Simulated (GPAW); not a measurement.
Computed results, one entry a study.

```json
{"subject": "A Mo chain with one bond drawn out by 0.6 Å: converging a transmission", "lattice_ang": [[9.0, 0.0, 0.0], [0.0, 9.0, 0.0], [0.0, 0.0, 32.1]], "atoms": [["Mo", 0.5, 0.5, 0.035], ["Mo", 0.5, 0.5, 0.1051], ["Mo", 0.5, 0.5, 0.1752], ["Mo", 0.5, 0.5, 0.2453], ["Mo", 0.5, 0.5, 0.3154], ["Mo", 0.5, 0.5, 0.3855], ["Mo", 0.5, 0.5, 0.4556], ["Mo", 0.5, 0.5, 0.5444], ["Mo", 0.5, 0.5, 0.6145], ["Mo", 0.5, 0.5, 0.6846], ["Mo", 0.5, 0.5, 0.7547], ["Mo", 0.5, 0.5, 0.8248], ["Mo", 0.5, 0.5, 0.8949], ["Mo", 0.5, 0.5, 0.965]], "method": "GPAW LCAO, PAW setups; Landauer transmission from Green's functions with principal layers (ASE), zero bias (and 1 further level or step)", "program": "GPAW 26.7.0", "settings_of_one_run": "DZP basis, LDA, grid spacing 0.2 Å, smearing width 0.1 eV, energies (-2, 2, 0.05) eV, broadening 0.0001 eV, 1×1×3 SCF mesh, 10 k-points along the leads, period 11.25 Å, temperature 300 K, bias (0.1, 0.2, 0.5, 1, 1.5, 2) V, stretch 0.6 Å", "cost": "17 runs, 48 min in all on 2 threads of Intel Xeon 6975P-C (Granite Rapids), shared host (the runs of this entry)", "notes": "The geometry was built from estimated bond lengths and not relaxed, so the numbers describe this model structure. The run had no spin polarisation, so a magnetic state, which chains and small molecules with open shells often have, wasn’t tested. The currents use the zero-bias T(E) throughout, which holds only while the bias is small against the distance to the nearest feature.", "results": {"conductance_at_the_base_settings": "3.27 G₀", "range_over_the_periods_in_a_principal_layer_3_to_6": "3.27 to 3.28 G₀", "range_over_the_k_points_along_the_lead_2_to_30": "3.27 to 3.28 G₀", "range_over_the_energy_step_0p0125_to_0p2_ev": "3.26 to 3.27 G₀", "range_over_the_width_of_the_vacuum_box_5_to_13_a": "3.26 to 3.30 G₀"}}
```

[Logs are printed without paths, hosts, clocks, repeated set-up lines and the standing remarks that a program may print on its own settings, such as how far it seeks lower states.]

[Hosts, paths, dates, database ids (printed as entryN), source tags and the programs' standing remarks are cut or masked in the printed files.]
